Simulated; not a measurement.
# Offsets and T(E) for ZnSe/CdS, part 4 of 4

Aim: the band alignment of ZnSe/CdS and what a thin layer of the second crystal passes. The lead is ZnSe zinc blende(111) and the layer set into it CdS zinc blende(111), on a common net of side 4.2 Å (+3.5 % and +0.0 % against typed lattice constants near PBE's). Layer spacings come from each crystal relaxed along the normal on that net, and the joins take bond lengths estimated from both crystals. The first steps treat the bulk crystals alone. PBEsol has lattice constants of its own, so the true strain differs.

PBEsol DFT, plane waves, PAW files (the session's first sound run).

So far. Step 9 (Transmission through the layer, stack ZnSe 10 / CdS 10 …): At the listed wavevectors the lead's channels close after -0.22 eV and open again at +0.58 eV (grid energies). At +0.78 eV, 0.2 eV over the upper of these grid energies, the mean transmission is 0.86, and at -0.42 eV it is 0.24. In the worse lead the potential repeats within 66 meV, which the program flags as too much for a lead, so a field runs through the lead, as a polar stacking gives, or the lead is short.

**13. Relaxation**

This step: PBEsol DFT, plane waves, PAW files.

The stack is relaxed at a fixed cell, since the spacings at the joins were only estimated. The total length stays as laid. The atoms in the middle of the lead are held.

input.yaml

```yaml
crystal:
  lattice:
    - [4.2, 0.0, 0.0]
    - [-2.1, 3.6373066959, 0.0]
    - [2.1, -1.2124355653, 32.2405641475]
  atoms:
    - { symbol: Se, position: [0.0, 0.0, 0.0] }
    - { symbol: Zn, position: [0.326076284, 0.673923716, 0.021771148] }
    - { symbol: Se, position: [0.30081781, 0.69918219, 0.0975465699] }
    - { symbol: Zn, position: [0.626894094, 0.373105906, 0.1193177179] }
    - { symbol: Se, position: [0.6016356201, 0.3983643799, 0.1950931398] }
    - { symbol: Zn, position: [-0.0722880959, 0.0722880959, 0.2168642877] }
    - { symbol: Se, position: [-0.0975465699, 0.0975465699, 0.2926397097] }
    - { symbol: Zn, position: [0.2285297141, 0.7714702859, 0.3144108576] }
    - { symbol: Se, position: [0.2032712402, 0.7967287598, 0.3901862795] }
    - { symbol: Zn, position: [0.5293475242, 0.4706524758, 0.4119574275] }
    - { symbol: S, position: [0.5055465945, 0.4944534055, 0.4833602165] }
    - { symbol: Cd, position: [-0.1691024215, 0.1691024215, 0.5073072646] }
    - { symbol: S, position: [-0.1952712155, 0.1952712155, 0.5858136466] }
    - { symbol: Cd, position: [0.1300797684, 0.8699202316, 0.6097606947] }
    - { symbol: S, position: [0.1039109744, 0.8960890256, 0.6882670767] }
    - { symbol: Cd, position: [0.4292619584, 0.5707380416, 0.7122141248] }
    - { symbol: S, position: [0.4030931644, 0.5969068356, 0.7907205068] }
    - { symbol: Cd, position: [-0.2715558516, 0.2715558516, 0.8146675549] }
    - { symbol: S, position: [-0.2977246457, 0.2977246457, 0.893173937] }
    - { symbol: Cd, position: [0.0276263383, 0.9723736617, 0.917120985] }
kpoints:
  mp_grid: { grid: [8, 8, 1] }
scf:
  occupations: { method: fixed }
  max_iter: 120
hamiltonian:
  xc: pbesol
relax:
  f_tol: 0.03
  max_steps: 40
  constraints: [{ sites: [2, 3, 4, 5, 6, 7] }]
output:
  forces: true
```

On the command line:

```sh
> dft run input.yaml --threads 4 --pin off --max-ram 10240MiB --backend cpu --events-out ev --progress --plain --runs-dir out
```

Numbers of over 12 decimals in the logs are rounded to 6 here.

The log of the run:

```text
[...]
Crystal: 20 atoms, lattice volume = 492.529 Å³
Basis set: ecut = 420 eV, 9461 PW (Γ), exchange–correlation on 60×60×450 points (8 copies of the dense FFT grid, shifted against one another)
Bands: 162, of which v1, the nominal top of the filled ones, is band 135 counted from 1 (134 counted from 0)
Symmetry: 2 space group operations
k-points: 21 of 64 (time reversal used)
[...]
SCF iter   1: F=—  HF=-88882.930269 eV  |F-HF|=—  |Δ(HF+E_count)|=         —  Δρ=4.65e-3  dr2=1.92e-1  ethr=1.77e-3  ⟨swp⟩=5.0  Hψ=9678  notcnv=0  defer=496
[...]
SCF iter   7: F=-88882.883878 eV  HF=-88882.883877 eV  |F-HF|=1.39e-6  |Δ(HF+E_count)|=   2.63e-5  Δρ=1.83e-5  dr2=1.57e-6  ethr=6.29e-9  ⟨swp⟩=4.0  Hψ=10044  notcnv=0
SCF 1 converged in 7 iterations: F = -88882.883878 eV  dr2 = 1.57e-6
[...]
relax step   1: F+E_penalty+E_count = -88882.88387821 eV  Δ(F+E_penalty+E_count) = +0.000e0 eV  max|allowed force component| = 1.595e-1 eV/Å  Δτ_max = 0.0000 Å  (7 SCF iters, dr2 threshold 2.25e-5 eV, accepted)
[...]
SCF iter   6: F=-88882.886920 eV  HF=-88882.886920 eV  |F-HF|=4.15e-8  |Δ(HF+E_count)|=   2.29e-6  Δρ=9.42e-6  dr2=7.77e-7  ethr=5.89e-10  ⟨swp⟩=2.7  Hψ=10902  notcnv=0
SCF 2 converged in 6 iterations: F = -88882.886920 eV  dr2 = 7.77e-7
[...]
relax step   2: F+E_penalty+E_count = -88882.88692029 eV  Δ(F+E_penalty+E_count) = -3.042e-3 eV  max|allowed force component| = 1.044e-1 eV/Å  Δτ_max = 0.0434 Å  (6 SCF iters, dr2 threshold 1.59e-6 eV, accepted)
SCF iter   1: F=—  HF=-88882.888600 eV  |F-HF|=—  |Δ(HF+E_count)|=         —  Δρ=4.23e-4  dr2=8.82e-4  ethr=3.02e-6  ⟨swp⟩=4.7  Hψ=6349  notcnv=0  defer=525
[...]
SCF iter   6: F=-88882.888076 eV  HF=-88882.888076 eV  |F-HF|=4.23e-9  |Δ(HF+E_count)|=   7.46e-8  Δρ=2.74e-6  dr2=6.32e-8  ethr=3.70e-11  ⟨swp⟩=4.0  Hψ=11490  notcnv=0
SCF 3 converged in 6 iterations: F = -88882.888076 eV  dr2 = 6.32e-8
relax step   3: F+E_penalty+E_count = -88882.88807563 eV  Δ(F+E_penalty+E_count) = -1.155e-3 eV  max|allowed force component| = 2.124e-2 eV/Å  Δτ_max = 0.0135 Å  (6 SCF iters, accepted)
SCF converged after 6 iterations
Free energy (F): -88882.888076 eV
[...]
Internal energy: -88882.888076 eV  (E = F + TS)
E sigma→0 (E₀):  -88882.888076 eV
Fermi energy:    6.404710 eV
[...]
--- Forces (eV/Å), atoms counted from 1 ---
  atom   1  Se    -0.00000045     0.00000026     0.00538371
  atom   2  Zn    -0.00000039     0.00000022     0.00091472
  atom   3  Se    -0.00000254     0.00000147     0.01038235
  atom   4  Zn     0.00000029    -0.00000017    -0.03175949
  atom   5  Se    -0.00000456     0.00000263     0.02945377
  atom   6  Zn     0.00000101    -0.00000058    -0.02818907
  atom   7  Se     0.00000178    -0.00000103     0.02877325
  atom   8  Zn     0.00000209    -0.00000121    -0.01103976
  atom   9  Se     0.00000026    -0.00000015     0.00625422
  atom  10  Zn     0.00000032    -0.00000019    -0.02123946
  atom  11  S     -0.00000049     0.00000028     0.01496505
  atom  12  Cd     0.00000196    -0.00000113    -0.00175174
  atom  13  S     -0.00000036     0.00000021     0.00238800
  atom  14  Cd     0.00000074    -0.00000043    -0.00239101
  atom  15  S     -0.00000075     0.00000043     0.00144976
  atom  16  Cd     0.00000148    -0.00000086    -0.00294063
  atom  17  S     -0.00000098     0.00000056     0.00132245
  atom  18  Cd     0.00000079    -0.00000046    -0.00275068
  atom  19  S     -0.00000029     0.00000017     0.01300106
  atom  20  Cd    -0.00000001     0.00000000    -0.01221657
  max |Σ_I F_I| component: 9.91e-6 eV/Å
--- Relaxed structure (3 steps of the walk, 3 accepted, 0 SCFs on fresh bases) ---
  F+E_penalty+E_count = -88882.88807563 eV   max|allowed force component| = 2.124e-2 eV/Å
  atoms:
    - { symbol: Se, position: [-2.8120225090319735e-6, 2.812022509025614e-6, 5.2608049328200424e-6] }
    - { symbol: Zn, position: [0.326120, 0.673880, 0.021638] }
    - { symbol: Se, position: [0.300818, 0.699182, 0.0975465699] }
    - { symbol: Zn, position: [0.626894, 0.373106, 0.119318] }
    - { symbol: Se, position: [0.601636, 0.398364, 0.1950931398] }
    - { symbol: Zn, position: [-0.072288, 0.0722880959, 0.2168642877] }
    - { symbol: Se, position: [-0.097547, 0.097547, 0.2926397097] }
    - { symbol: Zn, position: [0.228530, 0.771470, 0.314411] }
    - { symbol: Se, position: [0.203248, 0.796752, 0.390261] }
    - { symbol: Zn, position: [0.529305, 0.470695, 0.412088] }
    - { symbol: S, position: [0.505355, 0.494645, 0.483940] }
    - { symbol: Cd, position: [-0.169309, 0.169309, 0.507933] }
    - { symbol: S, position: [-0.195408, 0.195408, 0.586226] }
    - { symbol: Cd, position: [0.129840, 0.870160, 0.610485] }
    - { symbol: S, position: [0.103749, 0.896251, 0.688756] }
    - { symbol: Cd, position: [0.429007, 0.570993, 0.712982] }
    - { symbol: S, position: [0.402915, 0.597085, 0.791256] }
    - { symbol: Cd, position: [-0.271819, 0.271819, 0.815455] }
    - { symbol: S, position: [-0.297913, 0.297913, 0.893737] }
    - { symbol: Cd, position: [0.027281, 0.972719, 0.918155] }
```

Elapsed: 99 s, on 4 threads of Arm Neoverse V2, shared host; peak memory 2.5 GiB; 6.4 min of CPU time.

Step by step:

```csv
step,energy less that of the first step (eV),largest force component (eV/Å)
1,0.0000,0.1595
2,-0.0030,0.1044
3,-0.0042,0.0212
```

The atoms that moved most (Å):

```csv
atom,dx,dy,dz,length
Cd20,0.000,0.000,0.033,0.033
Cd18,0.000,0.000,0.025,0.025
Cd16,0.000,0.000,0.025,0.025
Cd14,0.000,0.000,0.023,0.023
Cd12,0.000,0.000,0.020,0.020
S11,0.000,0.000,0.019,0.019
S19,0.000,0.000,0.018,0.018
S17,0.000,0.000,0.017,0.017
```

Numbers from this step:

```
free energy  : -88882.8881 eV
Fermi energy : 6.405 eV
```

The largest force component on a free atom ends at 0.021 eV/Å.

**14. T(E) with relaxed joins, stack ZnSe 10 / CdS 10, barrier thickness 16.66 Å**

This step: PBEsol DFT, plane waves, PAW files; ballistic transmission by layer matching, the first crystal as both leads.

T(E) again on the relaxed positions.

input.yaml

```yaml
crystal:
  lattice:
    - [4.2, 0.0, 0.0]
    - [-2.1, 3.6373066959, 0.0]
    - [2.1, -1.2124355653, 32.2405641475]
  atoms:
    - { symbol: Se, position: [-2.812e-06, 2.812e-06, 5.2608e-06] }
    - { symbol: Zn, position: [0.326119724, 0.673880276, 0.0216379462] }
    - { symbol: Se, position: [0.30081781, 0.69918219, 0.0975465699] }
    - { symbol: Zn, position: [0.626894094, 0.373105906, 0.1193177179] }
    - { symbol: Se, position: [0.6016356201, 0.3983643799, 0.1950931398] }
    - { symbol: Zn, position: [-0.0722880959, 0.0722880959, 0.2168642877] }
    - { symbol: Se, position: [-0.0975465699, 0.0975465699, 0.2926397097] }
    - { symbol: Zn, position: [0.2285297141, 0.7714702859, 0.3144108576] }
    - { symbol: Se, position: [0.2032476326, 0.7967523674, 0.3902608846] }
    - { symbol: Zn, position: [0.5293054522, 0.4706945478, 0.4120875311] }
    - { symbol: S, position: [0.5053550486, 0.4946449514, 0.483940046] }
    - { symbol: Cd, position: [-0.169309083, 0.169309083, 0.5079325912] }
    - { symbol: S, position: [-0.1954076858, 0.1954076858, 0.586226136] }
    - { symbol: Cd, position: [0.1298395564, 0.8701604436, 0.610484534] }
    - { symbol: S, position: [0.1037487741, 0.8962512259, 0.688756114] }
    - { symbol: Cd, position: [0.4290068866, 0.5709931134, 0.7129818361] }
    - { symbol: S, position: [0.4029145503, 0.5970854497, 0.7912558441] }
    - { symbol: Cd, position: [-0.2718185321, 0.2718185321, 0.815455127] }
    - { symbol: S, position: [-0.297913185, 0.297913185, 0.8937369031] }
    - { symbol: Cd, position: [0.0272809783, 0.9727190217, 0.9181546529] }
kpoints:
  mp_grid: { grid: [8, 8, 1] }
scf:
  occupations: { method: fermi_dirac, width: 0.02585 }
  max_iter: 120
hamiltonian:
  xc: pbesol
output:
  eigenvalues: true
  dos: null
  transmission:
    leads: [[4, 6]]
    kpoints: [[0.0, 0.0], [-0.0417, 0.0208]]
    e_range: [-1.87, 2.33]
    de: 0.05
  write_potential: true
  write_density: true
  volumetric_format: npy
checkpoint:
  write: relaxed.run
  compress: false
  write_wavefunctions: false
```

The log of the run:

```text
Warning: the atoms were moved onto the symmetric positions of the space group found under crystal.symmetry.tolerance 1.0e-5 (fractional; no operation is sought that the atoms, as they stand in a round, miss by more than twice it, and no atom is moved by as much as it), and the run uses the moved positions. Before a round's move an operation carried an atom to 1.88e-5 Å from where it should land, the largest such dist [...]
[...]
Crystal: 20 atoms, lattice volume = 492.529 Å³
Basis set: ecut = 420 eV, 9461 PW (Γ)
Bands: 162, of which v1, the nominal top of the filled ones, is band 135 counted from 1 (134 counted from 0)
Symmetry: 2 space group operations
k-points: 21 of 64 (time reversal used)
[...]
SCF iter   1: F=—  HF=-88882.933801 eV  |F-HF|=—  |Δ(HF+E_count)|=         —  Δρ=4.64e-3  dr2=1.83e-1  ethr=1.77e-3  ⟨swp⟩=6.2  Hψ=12220  notcnv=0  defer=37
[...]
SCF iter   9: F=-88882.888370 eV  HF=-88882.888370 eV  |F-HF|=1.77e-8  |Δ(HF+E_count)|=   2.50e-8  Δρ=4.51e-6  dr2=7.21e-8  ethr=3.70e-11  ⟨swp⟩=7.4  Hψ=13912  notcnv=0
SCF 1 converged in 9 iterations: F = -88882.888370 eV  dr2 = 7.21e-8
[...]
transmission: 12 of 80 steps passed
transmission: 20 of 80 steps passed
[...]
transmission: 80 of 80 steps passed
SCF converged after 9 iterations
Free energy (F): -88882.888370 eV
[...]
Internal energy: -88882.888370 eV  (E = F + TS)
E sigma→0 (E₀):  -88882.888370 eV
Entropy (-TS):   -0.000000 eV (-0.000 meV/atom)
Fermi energy:    6.801505 eV
[...]
--- Band table (eV; the first three rows and the last of 21) ---
  k-point 0: bands = [... 131 lower, 6.0984, 6.2487, 6.2487, 6.4047, 7.1795, 7.8868, 7.9210, 8.2323, ... 23 higher]
  k-point 1: bands = [... 131 lower, 5.9972, 6.0222, 6.1453, 6.3624, 8.0513, 8.4353, 8.5796, 8.9411, ... 23 higher]
  k-point 2: bands = [... 131 lower, 5.7225, 5.8159, 5.8861, 6.0686, 8.8551, 9.0658, 9.4748, 9.5220, ... 23 higher]
  k-point 20: bands = [... 131 lower, 5.2741, 5.3334, 5.5291, 5.7264, 8.9834, 9.1442, 9.3512, 9.4652, ... 23 higher]
--- Transmission ---
  basis      : 127 plane waves across, 40 finite elements along
  points     : 2, as listed
[...]
channels       : 0.000000e0 a spin
[...]
slowest decay  : 0.0543 /Å at (0.0000, 0.0000)
  junction   : crystal 0 to crystal 0, 7.86 to 36.96 Å
    transmission   : 0.000000e0 a spin
[...]
```

Run time: 69 s. Hardware: 4 threads; peak memory 2.5 GiB.

This step gave:

- free energy: -88882.8884 eV
- Fermi energy: 6.802 eV
- potential step in the lower lead: 54.8 meV

One spin. The transmission, mean over the listed wavevectors by energy, zero at the Fermi level:

```csv
energy (eV),"transmission, mean over the listed wavevectors"
-1.87,0.929
-1.72,0.940
-1.57,0.971
-1.42,1.55
-1.27,2.71
-1.22,2.74
-1.17,2.33
-1.02,2.70
-0.87,1.82
-0.72,0.661
-0.57,0.535
-0.42,0.278
-0.27,0.105
-0.12,0
-0.02,0
0.03,0
0.18,0
0.28,0
0.43,0
0.58,0.290
0.73,0.768
0.88,0.984
0.98,0.996
1.03,0.995
1.18,0.981
1.33,0.961
1.48,0.953
1.63,0.992
1.73,0.918
1.88,0
2.03,0
2.18,0
2.33,0
```

At the listed wavevectors the lead's channels close after -0.22 eV and open again at +0.53 eV (grid energies). At +0.73 eV, 0.2 eV over the upper of these grid energies, the mean transmission is 0.77, and at -0.42 eV it is 0.28. In the worse lead the potential repeats within 55 meV, which the program flags as too much for a lead, so a field runs through the lead, as a polar stacking gives, or the lead is short.

**15. Band offsets on the relaxed joins**

This step: Band offsets by the line-up of averaged potentials, PBEsol DFT, plane waves, PAW files.

The spacings at the joins set the interface dipole, so the alignment is repeated on the relaxed stack.

align.yaml

```yaml
offset:
  left: { bulk: { run: ZnSe.run }, window: [4.408, 9.603], period: 3.145 }
  right: { bulk: { run: CdS.run }, window: [20.31, 25.863], period: 3.3032 }
  interface: { run: relaxed.run, axis: 3 }
```

On the command line:

```sh
> dft align-bands align.yaml -- --threads 4 --pin off
```

The log of the run:

```text
valence offset -0.366 eV, conduction offset -0.231 eV (right less left)
[...]
line-up -0.2150 eV
[...]
```

Elapsed: 0.07 s, on 4 threads.

This step gave:

| Quantity | Value |
| --- | --- |
| valence-band offset | -0.3664 eV |
| conduction-band offset | -0.2312 eV |
| line-up of the mean potentials | -0.2150 eV |
| climb of the potential across the left window | -0.07484 eV |
| climb of the potential across the right window | 0.08745 eV |

The valence offset is -0.37 eV. The program warns that the averaged potential varies by up to 0.087 eV inside a window, over its limit of 0.03 eV, so these middles are not quite bulk-like. The climbs have opposite signs, a built-in field, so the offset depends on where the windows lie. By hand: the valence edge lies +1.303 eV from the mean potential in the first crystal and +1.152 eV in the second, and the means differ by -0.215 eV across the join, so the offset is (+1.152) − (+1.303) + (-0.215) = -0.366 eV.

**16. The same cell, other settings: output.transmission.temperature = 150.0**

This step: PBEsol DFT, plane waves, PAW files; ballistic transmission by layer matching, the first crystal as both leads; changed: output.transmission.temperature = 150.0.

System of this step: ZnSe (10) / CdS (2). The cell holds 12 atoms: 5 Se, 5 Zn, 1 S and 1 Cd. Its edges and angles: a = 4.200 Å, b = 4.200 Å, c = 19.028 Å, α = 90.0°, β = 90.0°, γ = 120.0°. Regions: 0: ZnSe, 10 atoms (5 Se and 5 Zn); 1: CdS, 2 atoms (1 S and 1 Cd). The structure's axis is c.

This run repeats an earlier one, its twin (the barrier run, ZnSe 10 / CdS 2), with one setting changed (output.transmission.temperature; files written aside). It is meant to test how the leads' temperature enters. Where the input is shown as a difference, that is against the step before, not the twin.

input.yaml

```yaml
crystal:
  lattice:
    - [4.2, 0.0, 0.0]
    - [-2.1, 3.6373066959, 0.0]
    - [0.0, 0.0, 19.0279386043]
  atoms:
    - { symbol: Se, position: [0.0, 0.0, 0.0] }
    - { symbol: Zn, position: [0.3333333333, 0.6666666667, 0.036888604] }
    - { symbol: Se, position: [0.3333333333, 0.6666666667, 0.1652809855] }
    - { symbol: Zn, position: [0.6666666667, 0.3333333333, 0.2021695895] }
    - { symbol: Se, position: [0.6666666667, 0.3333333333, 0.3305619709] }
    - { symbol: Zn, position: [0.0, 0.0, 0.3674505749] }
    - { symbol: Se, position: [0.0, 0.0, 0.4958429564] }
    - { symbol: Zn, position: [0.3333333333, 0.6666666667, 0.5327315604] }
    - { symbol: Se, position: [0.3333333333, 0.6666666667, 0.6611239418] }
    - { symbol: Zn, position: [0.6666666667, 0.3333333333, 0.6980125458] }
    - { symbol: S, position: [0.6666666667, 0.3333333333, 0.8189960242] }
    - { symbol: Cd, position: [0.0, 0.0, 0.8595714305] }
kpoints:
  mp_grid: { grid: [8, 8, 1] }
scf:
  occupations: { method: fermi_dirac, width: 0.02585 }
  max_iter: 120
hamiltonian:
  xc: pbesol
output:
  eigenvalues: true
  transmission:
    leads: [[4, 6]]
    kpoints: [[0.0, 0.0], [-0.0417, 0.0208]]
    e_range: [-1.87, 2.33]
    de: 0.05
    temperature: 150.0
  write_potential: true
  write_density: true
  volumetric_format: npy
```

On the command line:

```sh
> dft run input.yaml --threads 4 --pin off --max-ram 10240MiB --backend cpu --events-out ev --progress --plain --runs-dir out
```

The log of the run:

```text
[...]
Crystal: 12 atoms, lattice volume = 290.684 Å³
Basis set: ecut = 420 eV, 5589 PW (Γ)
Bands: 100, of which v1, the nominal top of the filled ones, is band 83 counted from 1 (82 counted from 0)
Symmetry: 6 space group operations
[...]
k-points: 10 of 64 (time reversal used)
[...]
SCF iter   1: F=—  HF=-52602.055472 eV  |F-HF|=—  |Δ(HF+E_count)|=         —  Δρ=3.99e-3  dr2=6.39e-2  ethr=1.77e-3  ⟨swp⟩=6.6  Hψ=3673  notcnv=0  defer=4
[...]
SCF iter   9: F=-52602.038400 eV  HF=-52602.038400 eV  |F-HF|=4.43e-8  |Δ(HF+E_count)|=   3.71e-8  Δρ=3.43e-6  dr2=3.07e-8  ethr=6.02e-11  ⟨swp⟩=7.2  Hψ=3945  notcnv=0
SCF 1 converged in 9 iterations: F = -52602.038400 eV  dr2 = 3.07e-8
[...]
transmission: 12 of 48 steps passed
transmission: 20 of 48 steps passed
[...]
transmission: 48 of 48 steps passed
SCF converged after 9 iterations
Free energy (F): -52602.038400 eV
[...]
Internal energy: -52602.038400 eV  (E = F + TS)
E sigma→0 (E₀):  -52602.038400 eV
Fermi energy:    6.582027 eV
[...]
--- Band table (eV; the first three rows and the last of 10) ---
  k-point 0: bands = [... 79 lower, 5.7193, 5.9537, 5.9537, 6.1886, 6.9721, 7.9404, 8.0893, 8.1492, ... 13 higher]
  k-point 1: bands = [... 79 lower, 5.5671, 5.7268, 5.8050, 6.0907, 7.9595, 8.6326, 8.6568, 8.7827, ... 13 higher]
  k-point 2: bands = [... 79 lower, 5.3657, 5.3687, 5.5848, 5.6677, 8.8783, 8.9824, 9.2652, 9.3918, ... 13 higher]
  k-point 9: bands = [... 79 lower, 4.6425, 4.8807, 4.9806, 5.0303, 9.9744, 10.2197, 10.3802, 10.3902, ... 13 higher]
--- Transmission ---
  basis      : 127 plane waves across, 24 finite elements along
  points     : 2, as listed
[...]
channels       : 0.000000e0 a spin
[...]
slowest decay  : 0.0594 /Å at (0.0000, 0.0000)
  junction   : crystal 0 to crystal 0, 7.86 to 23.75 Å
    transmission   : 0.000000e0 a spin
[...]
```

Elapsed: 15 s, on 4 threads; peak memory 0.97 GiB; 58 s of CPU time.

This step gave:

```
free energy                      : -52602.0384 eV
Fermi energy                     : 6.582 eV
potential step in the lower lead : 20.8 meV
```

One spin. Table of transmission, mean over the listed wavevectors by energy, zero at the Fermi level:

```csv
energy (eV),"transmission, mean over the listed wavevectors"
-1.87,0.937
-1.72,0.936
-1.57,1.07
-1.42,1.77
-1.27,2.02
-1.17,2.10
-1.02,2.19
-0.92,2.22
-0.87,2.21
-0.72,1.83
-0.57,0.932
-0.42,0.850
-0.27,0
-0.12,0
-0.02,0
0.03,0
0.18,0
0.28,0
0.43,0
0.58,0.488
0.73,0.979
0.88,0.994
1.03,0.995
1.18,0.988
1.33,0.974
1.48,1.01
1.53,1.02
1.63,0.985
1.73,0.482
1.88,0
2.03,0
2.18,0
2.33,0
```

The temperature enters the conductance and not T(E) itself. No conductance was computed here for it to change.

**17. Outcome**

| Quantity | Value |
| --- | --- |
| valence-band offset (barrier less lead) | -0.425 eV |
| conduction-band offset (barrier less lead) | -0.290 eV |
| valence-band offset, relaxed joins | -0.366 eV |
| conduction-band offset, relaxed joins | -0.231 eV |

In words: On joins as laid the valence offset is -0.42 eV and the conduction offset -0.29 eV. The gaps are staggered (type II): the layer blocks holes and collects electrons. The averaged potential climbs by up to 0.12 eV across a window, a built-in field, so the offset depends on where it is read. The offsets join the lowest edges, whatever their valley, so carriers of one wavevector can meet a higher barrier. On relaxed joins the offsets are -0.37 and -0.23 eV, of the same type. A semilocal functional narrows gaps, and that error enters the offsets. The transmission is the mean over the listed wavevectors alone, without spin-orbit coupling.

[Logs are printed without paths, hosts, clocks, repeated set-up lines and the standing remarks that a program may print on its own settings, such as how far it seeks lower states.]

[Hosts, paths, dates, database ids (printed as entryN), source tags and the programs' standing remarks are cut or masked in the printed files.]
